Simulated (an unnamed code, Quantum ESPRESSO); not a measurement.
Records of electronic-structure calculations.

### Mode couplings of AgAu in the L10 ordering in a second program

Symmetry: P4/mmm, No. 123, tetragonal system. Conventional cell: a = 2.813 Å, b = 2.813 Å, c = 4.103 Å, α = 90.00°, β = 90.00°, γ = 90.00°. Ag has 4 Ag at 2.81 Å and 8 Au at 2.86 Å nearest. Nearest to Au lie 4 Au at 2.81 Å and 8 Ag at 2.86 Å. Farther neighbours are not listed.

| Item | Value |
| --- | --- |
| method | DFT LDA, scalar-relativistic, plane waves, PAW (and 1 further level or step) |
| program | unnamed code and Quantum ESPRESSO 7.5 |
| settings of one run | cutoff 420 eV, 6×6×4 k-mesh, Gaussian occupations, smearing width 0.2 eV, 8×8×8 scattering mesh, electron occupations off, 2×2×2 q-mesh |
| notes | The structure was built from a prototype and need not be the compound’s stable phase. The program’s warnings: eigensolver not converged. The resistivity is not converged: the component that moves most changes by 84 % between the two finest meshes at 300 K. No spin–orbit coupling, which matters for Au. The structure is a hand-built model. In the run quoted no mode is imaginary at the wavevectors of the 2×2×2 mesh; wavevectors off that mesh are interpolated. Only scattering by harmonic phonons counts; impurities, grain boundaries and thermal expansion are left out. The structure was built by hand as an ordered model, and its stability against other phases was not tested. |
| run | LDA, q 2×2×2, k 6×6×4, scattering 8×8×8 (Gaussian smearing of 0.2 eV) |
| coupling constant λ | 0.164 |
| log mean phonon energy ħω_log | 10.9 meV |
| states at the Fermi level | 0.315 states/eV/spin/cell |
| resistivity at 300 K | 5.01, 5.01, 3.52 μΩ cm (xx, yy, zz) |
| Drude plasma energy | 6.33, 6.33, 8.21 eV (xx, yy, zz) |
| resistivity times mean free path | 12.7, 12.7, 10.0 × 10⁻¹⁶ Ω m² (xx, yy, zz) |
| Hall coefficient at 300 K | -8.9, -8.9, -4.8 (field along x, y, z) × 10⁻¹¹ m³/C |
| change between its two finest scattering meshes | λ 20 %, resistivity at 300 K 84 % |
| time of that run | 42 s |
| coupling λ by Gaussian sums at 0.2 eV, Quantum ESPRESSO, GBRV, cutoff 612 eV, q 2×2×2, k 8×8×6 | 0.166 |
| coupling λ by Gaussian sums at 0.2 eV, Quantum ESPRESSO, GBRV, cutoff 476 eV, q 2×2×2, k 8×8×6 | 0.165 |

On the last rung that gave a resistivity at the base settings (q 2×2×2, k 6×6×4, scattering 8×8×8), AgAu in the L10 ordering has λ = 0.16 and a phonon-limited resistivity of 4.52 μΩ cm at 300 K. In the last run that gave them, λ from the Gaussian sums still varies by a factor of 2.0 between widths of 0.1 and 0.4 eV; these sums hold few wavevectors and leave out the zone centre.

Measured cost of this study's runs, whether or not they are used above (LDA, AgAu, 2 atoms), on shared hosts:

| program | run | k-mesh | cutoff | q-mesh | dense mesh | hardware | runs | wall time |
| --- | --- | --- | --- | --- | --- | --- | --- | --- |
| unnamed code | SCF | 6×6×4 | 420 eV | – | – | 4 threads of Arm Neoverse V1 | 1 | 0.48 s |
| unnamed code | cell relaxation | 10×10×8 | 420 eV | – | – | 4 threads of Arm Neoverse V1 | 2 | 6 to 12 s each |
| unnamed code | DFPT phonons and electron-phonon coupling | 6×6×4 | 420 eV | 2×2×2 | 8×8×8 | 4 threads of Arm Neoverse V1 | 1 | 42 s |

Each time is that of one step. Some steps read the files of earlier runs, which need not all be listed here.

[Hosts, paths, dates, database ids (printed as entryN), source tags and the programs' standing remarks are cut or masked in the printed files.]
